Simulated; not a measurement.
# Si on Ta(100): change of the work function, part 2 of 5

Aim: the work function of Ta(100) at several coverages of Si (bridge site), and the dipole that each adsorbate carries.

Plane-wave DFT, PBE, built-in PAW (the session's first sound run).

So far, work function, upper face (eV): step 2 (the clean slab) 3.77.

### Step 3. Adsorbate added, k-mesh 3×3×1, coverage 0.111 ML

System of this step: Si/Ta(100). The cell holds 46 atoms: 45 Ta and 1 Si. Its edges and angles: a = 9.930 Å, b = 9.930 Å, c = 26.898 Å, α = 90.0°, β = 90.0°, γ = 90.0°. Vacuum lies along c.

The clean slab as it ended is repeated in the plane and the adsorbate is set on one face; the cell's size fixes the coverage, and the k-mesh shrinks with it to keep the sampling density about even. Adsorbate and upper layers relax, since the dipole depends on the height.

Contents of input.yaml:

```yaml
crystal:
  lattice:
    - [9.93, 0.0, 0.0]
    - [0.0, 9.93, 0.0]
    - [0.0, 0.0, 26.8978788507]
  atoms:
    - { symbol: Ta, position: [0.0, 0.0, 0.3345988749] }
    - { symbol: Ta, position: [0.1666666667, 0.1666666667, 0.3961278902] }
    - { symbol: Ta, position: [0.0, 0.0, 0.4581465184] }
    - { symbol: Ta, position: [0.1666666667, 0.1666666667, 0.5209496129] }
    - { symbol: Ta, position: [0.0, 0.0, 0.5745899974] }
    - { symbol: Ta, position: [0.0, 0.3333333333, 0.3345988749] }
    - { symbol: Ta, position: [0.1666666667, 0.5, 0.3961278902] }
    - { symbol: Ta, position: [0.0, 0.3333333333, 0.4581465184] }
    - { symbol: Ta, position: [0.1666666667, 0.5, 0.5209496129] }
    - { symbol: Ta, position: [0.0, 0.3333333333, 0.5745899974] }
    - { symbol: Ta, position: [0.0, 0.6666666667, 0.3345988749] }
    - { symbol: Ta, position: [0.1666666667, 0.8333333333, 0.3961278902] }
    - { symbol: Ta, position: [0.0, 0.6666666667, 0.4581465184] }
    - { symbol: Ta, position: [0.1666666667, 0.8333333333, 0.5209496129] }
    - { symbol: Ta, position: [0.0, 0.6666666667, 0.5745899974] }
    - { symbol: Ta, position: [0.3333333333, 0.0, 0.3345988749] }
    - { symbol: Ta, position: [0.5, 0.1666666667, 0.3961278902] }
    - { symbol: Ta, position: [0.3333333333, 0.0, 0.4581465184] }
    - { symbol: Ta, position: [0.5, 0.1666666667, 0.5209496129] }
    - { symbol: Ta, position: [0.3333333333, 0.0, 0.5745899974] }
    - { symbol: Ta, position: [0.3333333333, 0.3333333333, 0.3345988749] }
    - { symbol: Ta, position: [0.5, 0.5, 0.3961278902] }
    - { symbol: Ta, position: [0.3333333333, 0.3333333333, 0.4581465184] }
    - { symbol: Ta, position: [0.5, 0.5, 0.5209496129] }
    - { symbol: Ta, position: [0.3333333333, 0.3333333333, 0.5745899974] }
    - { symbol: Ta, position: [0.3333333333, 0.6666666667, 0.3345988749] }
    - { symbol: Ta, position: [0.5, 0.8333333333, 0.3961278902] }
    - { symbol: Ta, position: [0.3333333333, 0.6666666667, 0.4581465184] }
    - { symbol: Ta, position: [0.5, 0.8333333333, 0.5209496129] }
    - { symbol: Ta, position: [0.3333333333, 0.6666666667, 0.5745899974] }
    - { symbol: Ta, position: [0.6666666667, 0.0, 0.3345988749] }
    - { symbol: Ta, position: [0.8333333333, 0.1666666667, 0.3961278902] }
    - { symbol: Ta, position: [0.6666666667, 0.0, 0.4581465184] }
    - { symbol: Ta, position: [0.8333333333, 0.1666666667, 0.5209496129] }
    - { symbol: Ta, position: [0.6666666667, 0.0, 0.5745899974] }
    - { symbol: Ta, position: [0.6666666667, 0.3333333333, 0.3345988749] }
    - { symbol: Ta, position: [0.8333333333, 0.5, 0.3961278902] }
    - { symbol: Ta, position: [0.6666666667, 0.3333333333, 0.4581465184] }
    - { symbol: Ta, position: [0.8333333333, 0.5, 0.5209496129] }
    - { symbol: Ta, position: [0.6666666667, 0.3333333333, 0.5745899974] }
    - { symbol: Ta, position: [0.6666666667, 0.6666666667, 0.3345988749] }
    - { symbol: Ta, position: [0.8333333333, 0.8333333333, 0.3961278902] }
    - { symbol: Ta, position: [0.6666666667, 0.6666666667, 0.4581465184] }
    - { symbol: Ta, position: [0.8333333333, 0.8333333333, 0.5209496129] }
    - { symbol: Ta, position: [0.6666666667, 0.6666666667, 0.5745899974] }
    - { symbol: Si, position: [0.1666666667, 0.0, 0.6654011251] }
kpoints:
  mp_grid: { grid: [3, 3, 1] }
hamiltonian:
  xc: pbe
scf:
  occupations: { method: fermi_dirac, width: 0.1 }
  convergence: { dr2_threshold: 1.0e-08 }
efield:
  axis: 3
  dipole_correction: true
  ramp_position: 0.97
  ramp_width: 0.06
relax:
  f_tol: 0.02
  max_steps: 60
  constraints:
    - { sites: [0, 1, 5, 6, 10, 11, 15, 16, 20, 21, 25, 26, 30, 31, 35, 36, 40, 41] }
output:
  bader: true
  write_potential: true
  write_density: true
  volumetric_format: npy
```

Launch:

```bash
dft run input.yaml --threads 4 --pin off --max-ram 12288MiB --backend cpu --events-out ev --progress --plain --runs-dir out
```

Numbers of over 12 decimals in the logs are rounded to 6 here.

Log:

```text
[...]
Crystal: 46 atoms, lattice volume = 2652.263 Å³
Basis set: ecut = 420 eV, 51781 PW (Γ), exchange–correlation on 144×144×360 points (8 copies of the dense FFT grid, shifted against one another)
Bands: 354, of which v1, the nominal top of the filled ones, is band 295 counted from 1 (294 counted from 0)
Symmetry: 4 space group operations
[...]
k-points: 4 of 9
[...]
SCF iter   1: F=—  HF=-447554.900139 eV  |F-HF|=—  |Δ(HF+E_count)|=         —  Δρ=7.50e-3  dr2=2.12e1  ethr=1.77e-3  p=-0.204 e·Å  D=-1.39e-2 V/Å  ΔV_dip=0.37 eV  dr2_dipole=5.31e-1  V_vac-E_F(+/−)=4.42/4.05 eV  ⟨swp⟩=13.0  Hψ=7617  notcnv=0
[...]
SCF iter  10: F=-447554.065877 eV  HF=-447554.065877 eV  |F-HF|=8.32e-9  |Δ(HF+E_count)|=   6.72e-8  Δρ=2.98e-7  dr2=5.36e-9  ethr=1.70e-12  p=-0.116 e·Å  D=-7.93e-3 V/Å  ΔV_dip=0.21 eV  dr2_dipole=9.69e-10  V_vac-E_F(+/−)=4.18/3.97 eV  ⟨swp⟩=11.5  Hψ=10396  notcnv=0
SCF 1 converged in 10 iterations: F = -447554.065877 eV  dr2 = 5.36e-9
[...]
relax step   1: F+E_penalty+E_count = -447554.06587670 eV  Δ(F+E_penalty+E_count) = +0.000e0 eV  max|allowed force component| = 2.196e0 eV/Å  Δτ_max = 0.0000 Å  (10 SCF iters, accepted)
[...]
SCF iter  10: F=-447554.730310 eV  HF=-447554.730310 eV  |F-HF|=2.39e-9  |Δ(HF+E_count)|=   2.32e-8  Δρ=2.00e-7  dr2=3.57e-9  ethr=1.70e-12  p=-0.115 e·Å  D=-7.85e-3 V/Å  ΔV_dip=0.21 eV  dr2_dipole=1.37e-10  V_vac-E_F(+/−)=4.18/3.97 eV  ⟨swp⟩=11.0  Hψ=10111  notcnv=0
SCF 2 converged in 10 iterations: F = -447554.730310 eV  dr2 = 3.57e-9
[...]
relax step   2: F+E_penalty+E_count = -447554.73031005 eV  Δ(F+E_penalty+E_count) = -6.644e-1 eV  max|allowed force component| = 1.683e0 eV/Å  Δτ_max = 0.1948 Å  (10 SCF iters, accepted)
SCF iter   1: F=—  HF=-447555.086603 eV  |F-HF|=—  |Δ(HF+E_count)|=         —  Δρ=2.77e-3  dr2=1.61e0  ethr=1.46e-3  p=-0.115 e·Å  D=-7.85e-3 V/Å  ΔV_dip=0.21 eV  dr2_dipole=2.29e-1  V_vac-E_F(+/−)=4.19/3.98 eV  ⟨swp⟩=5.8  Hψ=2716  notcnv=0
[...]
SCF iter   9: F=-447554.984387 eV  HF=-447554.984387 eV  |F-HF|=1.21e-8  |Δ(HF+E_count)|=   7.13e-8  Δρ=2.54e-7  dr2=5.26e-9  ethr=1.70e-12  p=-0.091 e·Å  D=-6.18e-3 V/Å  ΔV_dip=0.17 eV  dr2_dipole=2.31e-10  V_vac-E_F(+/−)=4.14/3.97 eV  ⟨swp⟩=11.0  Hψ=10253  notcnv=0
SCF 3 converged in 9 iterations: F = -447554.984387 eV  dr2 = 5.26e-9
relax step   3: F+E_penalty+E_count = -447554.98438730 eV  Δ(F+E_penalty+E_count) = -2.541e-1 eV  max|allowed force component| = 3.968e-1 eV/Å  Δτ_max = 0.1964 Å  (9 SCF iters, accepted)
[...]
relax step   4: F+E_penalty+E_count = -447555.10853551 eV  Δ(F+E_penalty+E_count) = -1.241e-1 eV  max|allowed force component| = 3.716e-1 eV/Å  Δτ_max = 0.1946 Å  (9 SCF iters, accepted)
[...]
relax step   5: F+E_penalty+E_count = -447555.22437855 eV  Δ(F+E_penalty+E_count) = -1.158e-1 eV  max|allowed force component| = 3.355e-1 eV/Å  Δτ_max = 0.1933 Å  (10 SCF iters, accepted)
[...]
relax step   6: F+E_penalty+E_count = -447555.25164501 eV  Δ(F+E_penalty+E_count) = -2.727e-2 eV  max|allowed force component| = 2.063e-1 eV/Å  Δτ_max = 0.1950 Å  (9 SCF iters, accepted)
[...]
relax step   7: F+E_penalty+E_count = -447555.26080872 eV  Δ(F+E_penalty+E_count) = -9.164e-3 eV  max|allowed force component| = 4.887e-2 eV/Å  Δτ_max = 0.0520 Å  (8 SCF iters, accepted)
[...]
relax step   8: F+E_penalty+E_count = -447555.26189813 eV  Δ(F+E_penalty+E_count) = -1.089e-3 eV  max|allowed force component| = 2.380e-2 eV/Å  Δτ_max = 0.0069 Å  (7 SCF iters, accepted)
SCF iter   1: F=—  HF=-447555.261115 eV  |F-HF|=—  |Δ(HF+E_count)|=         —  Δρ=1.39e-4  dr2=1.49e-3  ethr=6.70e-6  p=-0.006 e·Å  D=-4.07e-4 V/Å  ΔV_dip=0.01 eV  dr2_dipole=1.22e-6  V_vac-E_F(+/−)=3.98/3.97 eV  ⟨swp⟩=2.0  Hψ=1923  notcnv=0
[...]
SCF iter   6: F=-447555.262074 eV  HF=-447555.262074 eV  |F-HF|=3.11e-8  |Δ(HF+E_count)|=   1.17e-7  Δρ=3.96e-7  dr2=6.22e-9  ethr=1.70e-12  p=-0.005 e·Å  D=-3.68e-4 V/Å  ΔV_dip=0.01 eV  dr2_dipole=9.81e-12  V_vac-E_F(+/−)=3.98/3.97 eV  ⟨swp⟩=11.2  Hψ=10575  notcnv=0
SCF 9 converged in 6 iterations: F = -447555.262074 eV  dr2 = 6.22e-9
relax step   9: F+E_penalty+E_count = -447555.26207406 eV  Δ(F+E_penalty+E_count) = -1.759e-4 eV  max|allowed force component| = 1.663e-2 eV/Å  Δτ_max = 0.0042 Å  (6 SCF iters, accepted)
NSCF: frozen V_eff on 4 k-points
[...]
SCF converged after 6 iterations
Free energy (F): -447555.262074 eV
[...]
Internal energy: -447553.707103 eV  (E = F + TS)
E sigma→0 (E₀):  -447554.484589 eV
Entropy (-TS):   -1.554971 eV (-33.804 meV/atom)
Fermi energy:    3.250196 eV
Dipole field:    D = -0.000367 V/Å  (p = -0.005375 e·Å, saw-weighted, corrected)
Work function:   Φ+ = 3.9769 eV   Φ− = 3.9670 eV
[...]
--- Forces (eV/Å), atoms counted from 1 ---
  atom   1  Ta     0.00600405     0.00000000     1.33870762
  atom   2  Ta     0.00000000     0.04471948    -1.22322103
  atom   3  Ta     0.00071400     0.00000000     0.00777105
  atom   4  Ta     0.00000000     0.01119241    -0.01395865
  atom   5  Ta    -0.01662864     0.00000000     0.00745351
  atom   6  Ta    -0.01477602    -0.00137371     1.38352417
  atom   7  Ta     0.00000000     0.00000000    -1.23766448
  atom   8  Ta    -0.00083394     0.00150170    -0.00252261
  atom   9  Ta     0.00000000     0.00000000     0.00101058
  atom  10  Ta    -0.00149145     0.00424976     0.00037905
  atom  11  Ta    -0.01477602     0.00137371     1.38352417
  atom  12  Ta     0.00000000    -0.04471948    -1.22322103
  atom  13  Ta    -0.00083394    -0.00150170    -0.00252261
  atom  14  Ta     0.00000000    -0.01119241    -0.01395865
  atom  15  Ta    -0.00149145    -0.00424976     0.00037905
  atom  16  Ta    -0.00600405     0.00000000     1.33870762
  atom  17  Ta    -0.13279513     0.03806972    -1.42612870
  atom  18  Ta    -0.00071400     0.00000000     0.00777105
  atom  19  Ta    -0.00241815    -0.00301474    -0.00249490
  atom  20  Ta     0.01662864     0.00000000     0.00745351
  atom  21  Ta     0.01477602    -0.00137371     1.38352417
  atom  22  Ta    -0.15224001     0.00000000    -1.40089702
  atom  23  Ta     0.00083394     0.00150170    -0.00252261
  atom  24  Ta    -0.00155051     0.00000000     0.00055454
  atom  25  Ta     0.00149145     0.00424976     0.00037905
  atom  26  Ta     0.01477602     0.00137371     1.38352417
  atom  27  Ta    -0.13279513    -0.03806972    -1.42612870
  atom  28  Ta     0.00083394    -0.00150170    -0.00252261
  atom  29  Ta    -0.00241815     0.00301474    -0.00249490
  atom  30  Ta     0.00149145    -0.00424976     0.00037905
  atom  31  Ta     0.00000000     0.00000000     1.31839854
  atom  32  Ta     0.13279513     0.03806972    -1.42612870
  atom  33  Ta     0.00000000     0.00000000     0.00675870
  atom  34  Ta     0.00241815    -0.00301474    -0.00249490
  atom  35  Ta     0.00000000     0.00000000    -0.00056302
  atom  36  Ta     0.00000000     0.01582428     1.33208606
  atom  37  Ta     0.15224001     0.00000000    -1.40089702
  atom  38  Ta     0.00000000    -0.00019952    -0.00040278
  atom  39  Ta     0.00155051     0.00000000     0.00055454
  atom  40  Ta     0.00000000     0.00096854    -0.00111474
  atom  41  Ta     0.00000000    -0.01582428     1.33208606
  atom  42  Ta     0.13279513    -0.03806972    -1.42612870
  atom  43  Ta     0.00000000     0.00019952    -0.00040278
  atom  44  Ta     0.00241815     0.00301474    -0.00249490
  atom  45  Ta     0.00000000    -0.00096854    -0.00111474
  atom  46  Si     0.00000000     0.00000000     0.00710168
  max |Σ_I F_I| component: 2.72e-5 eV/Å
--- Band table (eV) ---
  k-point 0: bands = [... 291 lower, 3.1494, 3.2112, 3.2213, 3.2252, 3.2485, 3.2878, 3.3048, 3.4098, ... 55 higher]
  k-point 1: bands = [... 291 lower, 3.0178, 3.0562, 3.1534, 3.2957, 3.3032, 3.3578, 3.4006, 3.4209, ... 55 higher]
  k-point 2: bands = [... 291 lower, 2.9788, 3.0184, 3.1149, 3.2048, 3.3102, 3.3120, 3.4039, 3.4491, ... 55 higher]
  k-point 3: bands = [... 291 lower, 3.1931, 3.2043, 3.2494, 3.2768, 3.2833, 3.3380, 3.3840, 3.4457, ... 55 higher]
--- Relaxed structure (9 steps of the walk, 9 accepted, 0 SCFs on fresh bases) ---
  F+E_penalty+E_count = -447555.26207406 eV   max|allowed force component| = 1.663e-2 eV/Å
  atoms:
    - { symbol: Ta, position: [1.666665959832375e-11, 0.0, 0.334599] }
    - { symbol: Ta, position: [0.166667, 0.1666666667, 0.3961278902] }
    - { symbol: Ta, position: [0.00195343, 0.0, 0.458186] }
    - { symbol: Ta, position: [0.166667, 0.161350, 0.524989] }
    - { symbol: Ta, position: [-0.034234, 0.0, 0.576571] }
    - { symbol: Ta, position: [1.666665959832375e-11, 0.3333333333, 0.334599] }
    - { symbol: Ta, position: [0.166667, 0.5, 0.3961278902] }
    - { symbol: Ta, position: [0.00203867, 0.333399, 0.458748] }
    - { symbol: Ta, position: [0.166667, 0.5, 0.523035] }
    - { symbol: Ta, position: [-0.00334879, 0.328661, 0.574914] }
    - { symbol: Ta, position: [1.666665959832375e-11, 0.6666666667, 0.334599] }
    - { symbol: Ta, position: [0.166667, 0.833333, 0.3961278902] }
    - { symbol: Ta, position: [0.00203867, 0.666601, 0.458748] }
    - { symbol: Ta, position: [0.166667, 0.838650, 0.524989] }
    - { symbol: Ta, position: [-0.00334879, 0.671339, 0.574914] }
    - { symbol: Ta, position: [0.333333, 0.0, 0.334599] }
    - { symbol: Ta, position: [0.500000, 0.1666666667, 0.3961278902] }
    - { symbol: Ta, position: [0.331380, 0.0, 0.458186] }
    - { symbol: Ta, position: [0.503832, 0.170661, 0.518481] }
    - { symbol: Ta, position: [0.367567, 0.0, 0.576571] }
    - { symbol: Ta, position: [0.333333, 0.3333333333, 0.334599] }
    - { symbol: Ta, position: [0.500000, 0.5, 0.3961278902] }
    - { symbol: Ta, position: [0.331295, 0.333399, 0.458748] }
    - { symbol: Ta, position: [0.498701, 0.5, 0.521357] }
    - { symbol: Ta, position: [0.336682, 0.328661, 0.574914] }
    - { symbol: Ta, position: [0.333333, 0.6666666667, 0.334599] }
    - { symbol: Ta, position: [0.500000, 0.833333, 0.3961278902] }
    - { symbol: Ta, position: [0.331295, 0.666601, 0.458748] }
    - { symbol: Ta, position: [0.503832, 0.829339, 0.518481] }
    - { symbol: Ta, position: [0.336682, 0.671339, 0.574914] }
    - { symbol: Ta, position: [0.666667, 0.0, 0.334599] }
    - { symbol: Ta, position: [0.833333, 0.1666666667, 0.3961278902] }
    - { symbol: Ta, position: [0.666667, 0.0, 0.456200] }
    - { symbol: Ta, position: [0.829501, 0.170661, 0.518481] }
    - { symbol: Ta, position: [0.666667, 0.0, 0.575591] }
    - { symbol: Ta, position: [0.666667, 0.3333333333, 0.334599] }
    - { symbol: Ta, position: [0.833333, 0.5, 0.3961278902] }
    - { symbol: Ta, position: [0.666667, 0.334906, 0.457256] }
    - { symbol: Ta, position: [0.834632, 0.5, 0.521357] }
    - { symbol: Ta, position: [0.666667, 0.333477, 0.574865] }
    - { symbol: Ta, position: [0.666667, 0.6666666667, 0.334599] }
    - { symbol: Ta, position: [0.833333, 0.833333, 0.3961278902] }
    - { symbol: Ta, position: [0.666667, 0.665094, 0.457256] }
    - { symbol: Ta, position: [0.829501, 0.829339, 0.518481] }
    - { symbol: Ta, position: [0.666667, 0.666523, 0.574865] }
    - { symbol: Si, position: [0.166667, 0.0, 0.631293] }
--- Bader charges: 46 sites ---
  site symbol  charge [e]  shift [e]
     0     Ta     -0.1277     0.0000
     1     Ta      0.0450     0.0000
     2     Ta      0.1475     0.0000
     3     Ta      0.1724     0.0000
     4     Ta      0.0078     0.0011
     5     Ta     -0.1248     0.0000
     6     Ta      0.0597     0.0000
     7     Ta      0.1614     0.0000
     8     Ta      0.0289     0.0000
     9     Ta     -0.0831     0.0000
    10     Ta     -0.1247     0.0000
    11     Ta      0.0450     0.0000
    12     Ta      0.1614     0.0000
    13     Ta      0.1723     0.0000
    14     Ta     -0.0830     0.0000
    15     Ta     -0.1277     0.0000
    16     Ta      0.0688     0.0000
    17     Ta      0.1475     0.0000
    18     Ta      0.0013     0.0001
    19     Ta      0.0078     0.0011
    20     Ta     -0.1248     0.0000
    21     Ta      0.0571     0.0000
    22     Ta      0.1613     0.0000
    23     Ta      0.0348     0.0000
    24     Ta     -0.0831     0.0000
    25     Ta     -0.1248     0.0000
    26     Ta      0.0689     0.0000
    27     Ta      0.1614     0.0000
    28     Ta      0.0012     0.0001
    29     Ta     -0.0831     0.0000
    30     Ta     -0.1320     0.0000
    31     Ta      0.0688     0.0000
    32     Ta      0.1323     0.0000
    33     Ta      0.0012     0.0001
    34     Ta     -0.1337     0.0000
    35     Ta     -0.1328     0.0000
    36     Ta      0.0571     0.0000
    37     Ta      0.1503     0.0000
    38     Ta      0.0348     0.0000
    39     Ta     -0.0998     0.0000
    40     Ta     -0.1328     0.0000
    41     Ta      0.0688     0.0000
    42     Ta      0.1503     0.0000
    43     Ta      0.0013     0.0001
    44     Ta     -0.0998     0.0000
    45     Si     -0.5587     0.0020
  estimated error of the sums over rays = 9.6e-4 e
```

Run time: 34 min. Hardware: 4 threads of Arm Neoverse V1, shared host; peak memory 8.8 GiB; 2.2 h of CPU time.

Step by step:

| step | energy less that of the first step (eV) | largest force component (eV/Å) |
| --- | --- | --- |
| 1 | 0.0000 | 2.1956 |
| 2 | -0.6644 | 1.6829 |
| 3 | -0.9185 | 0.3968 |
| 4 | -1.0427 | 0.3716 |
| 5 | -1.1585 | 0.3355 |
| 6 | -1.1858 | 0.2063 |
| 7 | -1.1949 | 0.0489 |
| 8 | -1.1960 | 0.0238 |
| 9 | -1.1962 | 0.0166 |

The run keeps the 4 symmetry operations that it works with, so distortions that break them were not tested.

The atoms that moved most (Å):

| atom | dx | dy | dz | length |
| --- | --- | --- | --- | --- |
| Si46 | 0.000 | 0.000 | -0.917 | 0.917 |
| Ta5 | -0.340 | 0.000 | 0.053 | 0.344 |
| Ta20 | 0.340 | 0.000 | 0.053 | 0.344 |
| Ta14 | 0.000 | 0.053 | 0.109 | 0.121 |
| Ta4 | 0.000 | -0.053 | 0.109 | 0.121 |
| Ta29 | 0.038 | -0.040 | -0.066 | 0.086 |
| Ta44 | -0.038 | -0.040 | -0.066 | 0.086 |
| Ta19 | 0.038 | 0.040 | -0.066 | 0.086 |

Numbers from this step:

```yaml
energy_at_zero_smearing: -447554.4846 eV
work_function_upper_face: 3.977 eV
dipole_along_the_normal: -0.005375 e·Å
```

Running mean over 1.655 Å of the planar mean; the ramp of the sawtooth is left out. Table of electron's electrostatic potential energy less the Fermi level by z:

| z (Å) | electron's electrostatic potential energy less the Fermi level (eV) |
| --- | --- |
| 3.5 | 3.97 |
| 4.0 | 3.97 |
| 4.5 | 3.96 |
| 5.0 | 3.95 |
| 5.5 | 3.92 |
| 6.0 | 3.84 |
| 6.5 | 3.61 |
| 7.0 | 2.98 |
| 7.5 | 1.23 |
| 8.0 | -2.61 |
| 8.5 | -7.26 |
| 9.0 | -9.79 |
| 9.5 | -10.3 |
| 10.0 | -10.2 |
| 10.5 | -10.1 |
| 11.0 | -10.1 |
| 11.5 | -10.1 |
| 12.0 | -10.1 |
| 12.5 | -9.98 |
| 13.0 | -9.78 |
| 13.5 | -9.88 |
| 14.0 | -10.6 |
| 14.5 | -11.7 |
| 15.0 | -11.8 |
| 15.5 | -10.4 |
| 16.0 | -7.38 |
| 16.5 | -2.97 |
| 17.0 | 0.546 |
| 17.5 | 2.31 |
| 18.0 | 3.25 |
| 18.5 | 3.73 |
| 19.0 | 3.90 |
| 19.5 | 3.95 |
| 20.0 | 3.97 |
| 20.5 | 3.97 |
| 21.0 | 3.98 |
| 21.5 | 3.98 |
| 22.0 | 3.98 |
| 22.5 | 3.98 |
| 23.0 | 3.98 |
| 23.5 | 3.98 |

The relaxation took 9 steps and lowered the energy by 1.2 eV; the largest force on the free atoms ends at 0.017 eV/Å.

The covered face has 3.98 eV, +0.21 eV against the clean one; the bare back face has moved by +0.00 eV, a measure of how thin the slab is.

[end of part 2 of 5]

[Logs are printed without paths, hosts, clocks, repeated set-up lines and the standing remarks that a program may print on its own settings, such as how far it seeks lower states.]

[Hosts, paths, dates, database ids (printed as entryN), source tags and the programs' standing remarks are cut or masked in the printed files.]

[Maps of the electrostatic potential energy from the program leave out the sawtooth potential of an applied field or a dipole correction, so their vacuum need not be flat; planar profiles and work functions include it.]
